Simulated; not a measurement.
### W2C(OH)2 MXene bilayer (AB) in a perpendicular field

The cell holds 14 atoms: 4 H, 4 O, 4 W and 2 C. Cell: a = 2.890 Å, b = 2.890 Å, c = 35.302 Å, α = 90.0°, β = 90.0°, γ = 120.0°. Regions: layer 1: W2C(OH)2 MXene, 7 atoms (2 H, 2 O, 2 W and 1 C); layer 2: W2C(OH)2 MXene, 7 atoms (2 H, 2 O, 2 W and 1 C). Vacuum lies along c.

| Property | Result |
| --- | --- |
| method | plane-wave DFT, PBE-D3(BJ), built-in PAW (and 2 further levels or steps) |
| program | unnamed code |
| settings of one run | cutoff 420 eV, 18×18×1 k-mesh, Fermi-Dirac occupations, smearing width 0.05 eV, 2 layers, stack W2C(OH)2 MXene bilayer (AB) |
| cost | 10 runs, 12 min in all on 4 threads of Intel Xeon Platinum 8488C (Sapphire Rapids), shared host (the runs of this entry) |
| notes | The program’s warnings: xc potential rough in thin density. The main runs have no spin polarisation; a magnetic state could lie lower and would change these results. The field series itself is without spin-orbit coupling. The MXene’s terminations sit over the metal atoms of its far layer; the site over carbon or nitrogen, which some compounds prefer, was not run. |
| gap without field | none |
| work function, upper face | 2.49 eV |
| equivalent conductor thickness, atoms held | 22.7 Å |

The induced dipole equals that of a perfect conductor 22.74 Å thick, while the outer atoms lie 17.30 Å apart. There is no gap over 0.03 eV, with or without the field.

[Hosts, paths, dates, database ids (printed as entryN), source tags and the programs' standing remarks are cut or masked in the printed files.]

[Maps of the electrostatic potential energy from the program leave out the sawtooth potential of an applied field or a dipole correction, so their vacuum need not be flat; planar profiles and work functions include it.]
